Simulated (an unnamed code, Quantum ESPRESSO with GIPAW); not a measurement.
**Solid-state NMR of SiP2O7 by GIPAW**

Wanted: NMR shieldings and quadrupolar couplings for each site of SiP2O7.

Program: Quantum ESPRESSO with GIPAW 8.0dev (patched build). Level of theory: DFT, PBEsol, plane-wave PAW (pslibrary 1.0.0 recipes), scalar-relativistic, GIPAW; a patched development version of the program. Results are calculated unless marked as measured.

## 1. Set-up

Symmetry: P2_1/c, No. 14, monoclinic system. The conventional cell has a = 4.345 Å, b = 7.235 Å, c = 6.356 Å, α = 90.00°, β = 103.69°, γ = 90.00°. P has 4 O at 1.52 to 1.59 Å nearest. Nearest to Si lie 6 O at 1.76 to 1.83 Å. Nearest to O lie 2 P at 1.59 Å. Nearest to O lie 1 P at 1.53 Å and 1 Si at 1.76 Å. Nearest to O lie 1 P at 1.52 Å and 1 Si at 1.83 Å. Nearest to O lie 1 P at 1.53 Å and 1 Si at 1.77 Å. Farther neighbours and most contacts between anions are not listed.

The cell is a computed entry of the Materials Project; it need not be the form that is stable at ambient conditions.

This structure had its atoms relaxed beforehand (DFT, PBEsol, plane-wave PAW (pslibrary 1.0.0 recipes), Quantum ESPRESSO with GIPAW), starting from the database entry, since shieldings follow bond lengths closely.

## 2. The SCF step

GIPAW is a response on top of the ground state, so the wavefunctions come first. Their errors pass straight into the induced current, hence the tight threshold. No empty states are asked for: the response is solved without them. The mesh has a spacing of 0.38 Å⁻¹ at most. The PAW files were made with ld1.x from the pslibrary 1.0.0 recipes, with GIPAW reconstruction switched on.

Input file scf.in:

```
&control
  calculation = 'scf'
  prefix = 'x'
  outdir = './tmp/'
  pseudo_dir = './'
/
&system
  ibrav = 0
  nat = 20
  ntyp = 3
  ecutwfc = 55
  ecutrho = 330
  nbnd = 56
/
&electrons
  conv_thr = 1.0d-10
  mixing_beta = 0.7
  electron_maxstep = 100
/
ATOMIC_SPECIES
  P 30.974 P.pbesol-n-kjpaw_psl.1.0.0-gipaw.UPF
  Si 28.085 Si.pbesol-n-kjpaw_psl.1.0.0-gipaw.UPF
  O 15.999 O.pbesol-n-kjpaw_psl.1.0.0-gipaw.UPF
CELL_PARAMETERS angstrom
  4.34516400 0.00000000 0.00000000
  0.00000000 7.23534900 0.00000000
  -1.50385900 0.00000000 6.17506500
ATOMIC_POSITIONS crystal
  P 0.11144586 0.38809981 0.81596646
  P 0.88855414 0.88809981 0.68403354
  P 0.88855414 0.61190019 0.18403354
  P 0.11144586 0.11190019 0.31596646
  Si 0.50000000 0.50000000 0.50000000
  Si 0.50000000 -0.00000000 0.00000000
  O -0.00000000 0.50000000 -0.00000000
  O -0.00000000 -0.00000000 0.50000000
  O 0.80755228 0.35699449 0.63931446
  O 0.19244772 0.85699449 0.86068554
  O 0.19244772 0.64300551 0.36068554
  O 0.80755228 0.14300551 0.13931446
  O 0.26291825 0.20702218 0.90735578
  O 0.73708175 0.70702218 0.59264422
  O 0.73708175 0.79297782 0.09264422
  O 0.26291825 0.29297782 0.40735578
  O 0.34812770 0.51052400 0.73533054
  O 0.65187230 0.01052400 0.76466946
  O 0.65187230 0.48947600 0.26466946
  O 0.34812770 0.98947600 0.23533054
K_POINTS automatic
  4 3 3 1 1 1
```

The run is started by

```console
$ mpirun -np 4 pw.x -nk 4 -in scf.in > scf.out
```

Output:

```text
using ibrav=0 with symmetry is DISCOURAGED, use correct ibrav instead

     bravais-lattice index     =            0
     lattice parameter (alat)  =       8.2112  a.u.
     unit-cell volume          =    1310.0980 (a.u.)^3
     number of atoms/cell      =           20
     number of atomic types    =            3
     number of electrons       =       112.00
     number of Kohn-Sham states=           56
     kinetic-energy cutoff     =      55.0000  Ry
     charge density cutoff     =     330.0000  Ry
     scf convergence threshold =      1.0E-10
     mixing beta               =       0.7000
     number of iterations used =            8  plain     mixing
     Exchange-correlation= SLA-PW-PSX-PSC
                           (   1   4  10   8   0   0   0)
[...]
P                 5.00    30.97400     P ( 1.00)
     Si                4.00    28.08500     Si( 1.00)
     O                 6.00    15.99900     O ( 1.00)

      4 Sym. Ops., with inversion, found ( 2 have fractional translation)
[...]
number of k points=    12
[...]
Dense  grid:   132631 G-vectors     FFT dimensions: (  48,  80,  72)

     Smooth grid:    72193 G-vectors     FFT dimensions: (  40,  72,  60)

     Check: negative core charge=   -0.000004

     Initial potential from superposition of free atoms

     starting charge     111.9983, renormalised to     112.0000
     Starting wfcs are   80 randomized atomic wfcs

     Self-consistent Calculation

     iteration #  1     ecut=    55.00 Ry     beta= 0.70
     Davidson diagonalization with overlap
     ethr =  1.00E-02,  avg # of iterations =  2.0

     total energy              =    -881.35025868 Ry
     estimated scf accuracy    <       6.40652328 Ry

     iteration #  2     ecut=    55.00 Ry     beta= 0.70
     Davidson diagonalization with overlap
     ethr =  5.72E-03,  avg # of iterations =  6.0

     total energy              =    -885.72125424 Ry
     estimated scf accuracy    <       2.59453567 Ry

     iteration #  3     ecut=    55.00 Ry     beta= 0.70
     Davidson diagonalization with overlap
     ethr =  2.32E-03,  avg # of iterations =  3.3

     total energy              =    -885.71837487 Ry
     estimated scf accuracy    <       0.78823953 Ry

[...]
total energy              =    -886.29197282 Ry
[...]
iteration # 35     ecut=    55.00 Ry     beta= 0.70
     Davidson diagonalization with overlap
     ethr =  1.17E-13,  avg # of iterations =  9.9

     total energy              =    -886.29197282 Ry
     estimated scf accuracy    <          3.5E-10 Ry

     iteration # 36     ecut=    55.00 Ry     beta= 0.70
     Davidson diagonalization with overlap
     ethr =  1.17E-13,  avg # of iterations =  4.4

     End of self-consistent calculation
     [one-electron energies left out]

!    total energy              =    -886.29197282 Ry
     total all-electron energy =     -5991.931196 Ry
     estimated scf accuracy    <          9.7E-11 Ry

     The total energy is the sum of the following terms:
     one-electron contribution =    -133.17287166 Ry
     hartree contribution      =     140.74332952 Ry
     xc contribution           =    -135.31179319 Ry
     ewald contribution        =    -397.92765193 Ry
     one-center paw contrib.   =    -360.62298556 Ry

     convergence has been achieved in  36 iterations
[...]
JOB DONE.
```

Elapsed: 4.2 min, on 4 MPI ranks of Arm Neoverse V2, shared host; peak memory 1.2 GiB.

It converged in 36 cycles to an estimated accuracy of 1e-10 Ry, on 12 irreducible k-points.

## 3. GIPAW: job nmr

The job finds the current that a weak uniform field induces (applied as a long wave, q_gipaw) and the field that this current makes at each nucleus. On atoms with p or d valence electrons much of the paramagnetic part arises close to the nucleus, where the PAW partial waves rebuild the true states. pawproj makes the reconstruction use the PAW data sets' own projectors.

Input file nmr.in:

```
&inputgipaw
  job = 'nmr'
  prefix = 'x'
  tmp_dir = './tmp/'
  restart_mode = 'from_scratch'
  verbosity = 'low'
  q_gipaw = 0.01
  spline_ps = .true.
  conv_threshold = 1.0d-11
  use_nmr_macroscopic_shape = .false.
  pawproj(1) = .true.
  pawproj(2) = .true.
  pawproj(3) = .true.
/
```

The run is started by

```console
$ mpirun -np 4 gipaw.x -in nmr.in > nmr.out
```

Output:

```text
[banner, memory and clock lines left out]
[a note of our patched build left out]

     Parallelizing q-star over 1 images

     IMPORTANT: XC functional enforced from input :
     Exchange-correlation= PBESOL
                           (   1   4  10   8   0   0   0)
     Any further DFT definition will be discarded
     Please, verify this is what you really want

     Check: negative core charge=   -0.000004
[...]
alpha_pv=     43.5889 eV

     spline_ps is .false., expect some extrapolation errors

     q-space interpolation up to    66.00 Rydberg

     GIPAW job: nmr
     NMR macroscopic correction: no
[...]
Computing the magnetic susceptibility     isolve=0    ethr=  0.1000E-10
     Starting from scratch
     k-point #    1 of    12      pool #  1    cpu time:       1.7
[...]
End of magnetic susceptibility calculation

     f-sum rule (1st term):
          -106.1345          0.0000          0.0035
             0.0000       -106.1238          0.0000
             0.0034          0.0000       -106.1406

     f-sum rule (2nd term):
            -2.6093          0.0000         -0.0038
             0.0000         -2.6217          0.0000
            -0.0038          0.0000         -2.6046

     f-sum rule (should be  -108.7403):
          -108.7438          0.0000         -0.0003
             0.0000       -108.7455          0.0000
            -0.0004          0.0000       -108.7452

[... susceptibilities left out ...]
     Contributions to the NMR chemical shifts: -------------------------------

     Macroscopic shape contribution in ppm:                    0.00
             0.0000          0.0000          0.0000
             0.0000          0.0000          0.0000
             0.0000          0.0000          0.0000

     Core contribution in ppm:

     Atom  1  P   pos: ( -0.170960  0.646244  1.159599)  core sigma:         907.87
     Atom  2  P   pos: (  0.651810  1.478819  0.972104)  core sigma:         907.87
     Atom  3  P   pos: (  0.824860  1.018905  0.261537)  core sigma:         907.87
     Atom  4  P   pos: (  0.002090  0.186331  0.449031)  core sigma:         907.87
     Atom  5  Si  pos: (  0.326950  0.832575  0.710568)  core sigma:         836.91
     Atom  6  Si  pos: (  0.500000  0.000000  0.000000)  core sigma:         836.91
     Atom  7  O   pos: (  0.000000  0.832575  0.000000)  core sigma:         270.50
     Atom  8  O   pos: ( -0.173050  0.000000  0.710568)  core sigma:         270.50
     Atom  9  O   pos: (  0.586286  0.594449  0.908552)  core sigma:         270.50
     Atom 10  O   pos: ( -0.105435  1.427024  1.223150)  core sigma:         270.50
     Atom 11  O   pos: (  0.067615  1.070701  0.512583)  core sigma:         270.50
     Atom 12  O   pos: (  0.759336  0.238126  0.197985)  core sigma:         270.50
     Atom 13  O   pos: ( -0.051117  0.344723  1.289475)  core sigma:         270.50
     Atom 14  O   pos: (  0.531968  1.177298  0.842227)  core sigma:         270.50
     Atom 15  O   pos: (  0.705018  1.320427  0.131660)  core sigma:         270.50
     Atom 16  O   pos: (  0.121933  0.487852  0.578908)  core sigma:         270.50
     Atom 17  O   pos: (  0.093630  0.850099  1.045004)  core sigma:         270.50
     Atom 18  O   pos: (  0.387221  0.017524  1.086699)  core sigma:         270.50
     Atom 19  O   pos: (  0.560270  0.815051  0.376131)  core sigma:         270.50
     Atom 20  O   pos: (  0.266680  1.647626  0.334436)  core sigma:         270.50

     Bare contribution in ppm:

     Atom  1  P   pos: ( -0.170960  0.646244  1.159599)  bare sigma:         -40.04
[...]
Atom  2  P   pos: (  0.651810  1.478819  0.972104)  bare sigma:         -40.04
[...]
Atom  3  P   pos: (  0.824860  1.018905  0.261537)  bare sigma:         -40.04
[...]
Atom  4  P   pos: (  0.002090  0.186331  0.449031)  bare sigma:         -40.04
[...]
Atom  5  Si  pos: (  0.326950  0.832575  0.710568)  bare sigma:         -25.92
[...]
Atom  6  Si  pos: (  0.500000  0.000000  0.000000)  bare sigma:         -25.92
[...]
Atom  7  O   pos: (  0.000000  0.832575  0.000000)  bare sigma:          39.14
[...]
Atom  8  O   pos: ( -0.173050  0.000000  0.710568)  bare sigma:          39.14
[...]
Atom  9  O   pos: (  0.586286  0.594449  0.908552)  bare sigma:          32.82
[...]
Atom 10  O   pos: ( -0.105435  1.427024  1.223150)  bare sigma:          32.82
[...]
Atom 11  O   pos: (  0.067615  1.070701  0.512583)  bare sigma:          32.82
[...]
Atom 12  O   pos: (  0.759336  0.238126  0.197985)  bare sigma:          32.82
[...]
Atom 13  O   pos: ( -0.051117  0.344723  1.289475)  bare sigma:          37.92
[...]
Atom 14  O   pos: (  0.531968  1.177298  0.842227)  bare sigma:          37.92
[...]
Atom 15  O   pos: (  0.705018  1.320427  0.131660)  bare sigma:          37.92
[...]
Atom 16  O   pos: (  0.121933  0.487852  0.578908)  bare sigma:          37.92
[...]
Atom 17  O   pos: (  0.093630  0.850099  1.045004)  para_oo sigma:          -3.64
[...]
Atom 18  O   pos: (  0.387221  0.017524  1.086699)  para_oo sigma:          -3.64
[...]
Atom 19  O   pos: (  0.560270  0.815051  0.376131)  para_oo sigma:          -3.64
[...]
Atom 20  O   pos: (  0.266680  1.647626  0.334436)  para_oo sigma:          -3.64
[...]
Paramagnetic US L_R Q_R contribution in ppm:

     Atom  1  P   pos: ( -0.170960  0.646244  1.159599)  para_lq sigma:          25.83
[...]
Atom  2  P   pos: (  0.651810  1.478819  0.972104)  para_lq sigma:          25.83
[...]
Atom  3  P   pos: (  0.824860  1.018905  0.261537)  para_lq sigma:          25.83
[...]
Atom  4  P   pos: (  0.002090  0.186331  0.449031)  para_lq sigma:          25.83
[...]
Atom  5  Si  pos: (  0.326950  0.832575  0.710568)  para_lq sigma:           5.77
[...]
Atom  6  Si  pos: (  0.500000  0.000000  0.000000)  para_lq sigma:           5.77
[...]
Atom  7  O   pos: (  0.000000  0.832575  0.000000)  para_lq sigma:        -205.37
[...]
Atom  8  O   pos: ( -0.173050  0.000000  0.710568)  para_lq sigma:        -205.37
[...]
Atom  9  O   pos: (  0.586286  0.594449  0.908552)  para_lq sigma:        -204.79
[...]
Atom 10  O   pos: ( -0.105435  1.427024  1.223150)  para_lq sigma:        -204.79
[...]
Atom 11  O   pos: (  0.067615  1.070701  0.512583)  para_lq sigma:        -204.79
[...]
Atom 12  O   pos: (  0.759336  0.238126  0.197985)  para_lq sigma:        -204.79
[...]
Atom 13  O   pos: ( -0.051117  0.344723  1.289475)  para_lq sigma:        -205.90
[...]
Atom 14  O   pos: (  0.531968  1.177298  0.842227)  para_lq sigma:        -205.90
[...]
Atom 15  O   pos: (  0.705018  1.320427  0.131660)  para_lq sigma:        -205.90
[...]
Atom 16  O   pos: (  0.121933  0.487852  0.578908)  para_lq sigma:        -205.90
[...]
Atom 17  O   pos: (  0.093630  0.850099  1.045004)  para_lq sigma:        -205.27
[...]
Atom 18  O   pos: (  0.387221  0.017524  1.086699)  para_lq sigma:        -205.27
[...]
Atom 19  O   pos: (  0.560270  0.815051  0.376131)  para_lq sigma:        -205.27
[...]
Atom 20  O   pos: (  0.266680  1.647626  0.334436)  para_lq sigma:        -205.27
[...]
Total NMR chemical shifts in ppm: ---------------------------------------
     (adopting the Simpson convention for anisotropy and asymmetry)-----------

     Atom  1  P   pos: ( -0.170960  0.646244  1.159599)  Total sigma:         337.90
           341.7893         28.2126         37.2833
            -1.9946        353.7166        -41.3360
            18.0298        -36.9034        318.1820

     P       1    anisotropy:    -89.22    eta:    0.3987
[...]
Atom  2  P   pos: (  0.651810  1.478819  0.972104)  Total sigma:         337.90
[... its tensor is left out ...]
     Atom  3  P   pos: (  0.824860  1.018905  0.261537)  Total sigma:         337.90
[... its tensor is left out ...]
     Atom  4  P   pos: (  0.002090  0.186331  0.449031)  Total sigma:         337.90
[... its tensor is left out ...]
     Atom  5  Si  pos: (  0.326950  0.832575  0.710568)  Total sigma:         523.30
           528.6844        -20.3512         -7.5876
            -2.2970        513.1461        -10.4547
             5.3528        -11.9086        528.0744

     Si      5    anisotropy:    -30.76    eta:    0.3969
[...]
Atom  6  Si  pos: (  0.500000  0.000000  0.000000)  Total sigma:         523.30
[... its tensor is left out ...]
     Atom  7  O   pos: (  0.000000  0.832575  0.000000)  Total sigma:         147.82
           124.4148        -20.8535        -28.2324
           -21.6486        146.2788         43.8303
           -35.3002         39.8906        172.7771

     O       7    anisotropy:    106.58    eta:    0.1026
[...]
Atom  8  O   pos: ( -0.173050  0.000000  0.710568)  Total sigma:         147.82
[... its tensor is left out ...]
     Atom  9  O   pos: (  0.586286  0.594449  0.908552)  Total sigma:         123.70
           140.2945        -10.4329         33.8407
            -6.6062         99.2493         -7.7272
            31.0397         -2.2166        131.5595

     O       9    anisotropy:     69.43    eta:    0.1391
[...]
Atom 10  O   pos: ( -0.105435  1.427024  1.223150)  Total sigma:         123.70
[... its tensor is left out ...]
     Atom 11  O   pos: (  0.067615  1.070701  0.512583)  Total sigma:         123.70
[... its tensor is left out ...]
     Atom 12  O   pos: (  0.759336  0.238126  0.197985)  Total sigma:         123.70
[... its tensor is left out ...]
     Atom 13  O   pos: ( -0.051117  0.344723  1.289475)  Total sigma:         141.19
           111.3276        -19.8767          4.7251
           -29.6886        184.0476        -28.6110
             8.9625        -30.3164        128.2009

     O      13    anisotropy:     93.83    eta:    0.2093
[...]
Atom 14  O   pos: (  0.531968  1.177298  0.842227)  Total sigma:         141.19
[... its tensor is left out ...]
     Atom 15  O   pos: (  0.705018  1.320427  0.131660)  Total sigma:         141.19
[... its tensor is left out ...]
     Atom 16  O   pos: (  0.121933  0.487852  0.578908)  Total sigma:         141.19
[... its tensor is left out ...]
     Atom 17  O   pos: (  0.093630  0.850099  1.045004)  Total sigma:         122.95
           134.8425         22.8422        -32.2184
            24.7064        119.2697        -14.5836
           -29.3183        -16.7073        114.7448

     O      17    anisotropy:     74.15    eta:    0.2397
[...]
Atom 18  O   pos: (  0.387221  0.017524  1.086699)  Total sigma:         122.95
[... its tensor is left out ...]
     Atom 19  O   pos: (  0.560270  0.815051  0.376131)  Total sigma:         122.95
[... its tensor is left out ...]
     Atom 20  O   pos: (  0.266680  1.647626  0.334436)  Total sigma:         122.95
[... its tensor is left out ...]
```

Wall time 25 min (4 MPI ranks); peak memory 0.7 GiB.

The f-sum rule is met to 0.0052 of 108.7 (0.005 %). Converged shieldings require that this miss be small, but a small miss does not prove them.

From the symmetric part of each tensor, with principal values σ11 ≤ σ22 ≤ σ33: σ_iso is their mean, the span is σ33 − σ11 and the skew 3(σ_iso − σ22)/span. (gipaw.x prints an anisotropy in another convention.)

```csv
site,atom no.,atoms in cell,σ_iso (ppm),span (ppm),skew
P,1,4,337.9,101.1,-0.53
Si,5,2,523.3,34.8,-0.53
O(1),7,2,147.8,110.2,0.87
O(2),9,4,123.7,72.6,0.82
O(3),13,4,141.2,100.4,0.74
O(4),17,4,123.0,80.1,0.70
```

The macroscopic shape term is switched off. For a spherical sample the valence susceptibility of this run would add about 10 ppm to every site, a rough estimate, since the susceptibility converges slowly and lacks part of the PAW terms. Differences within the crystal don't depend on it, but shieldings of different compounds can't be compared to better than a few ppm without it.

In this run the largest span is that of O(1) (site symmetry -1), with principal values 108.7, 115.9 and 218.9 ppm.

How the isotropic values are made up (ppm). The core part is that of the free atom's core; bare is the current of the smooth valence states; the last two are what the PAW spheres add to the diamagnetic and the paramagnetic current:

```csv
site,core,bare,"reconstruction, dia","reconstruction, para"
P,907.9,-40.0,-1.9,-528.0
Si,836.9,-25.9,1.5,-289.2
O(1),270.5,39.1,18.9,-180.7
O(2),270.5,32.8,18.2,-197.9
O(3),270.5,37.9,18.4,-185.7
O(4),270.5,32.7,18.2,-198.4
```

(Continued in part 2 of 2.)

[Banner, clock, file and message-heading lines were taken out of the pw.x and gipaw.x logs.]

[Logs are printed without paths, hosts, clocks, repeated set-up lines and the standing remarks that a program may print on its own settings, such as how far it seeks lower states.]

[Hosts, paths, dates, database ids (printed as entryN), source tags and the programs' standing remarks are cut or masked in the printed files.]

[Where no reference line passes its bar on scatter, no shift is given, so a measured shift of this compound may stand uncompared.]
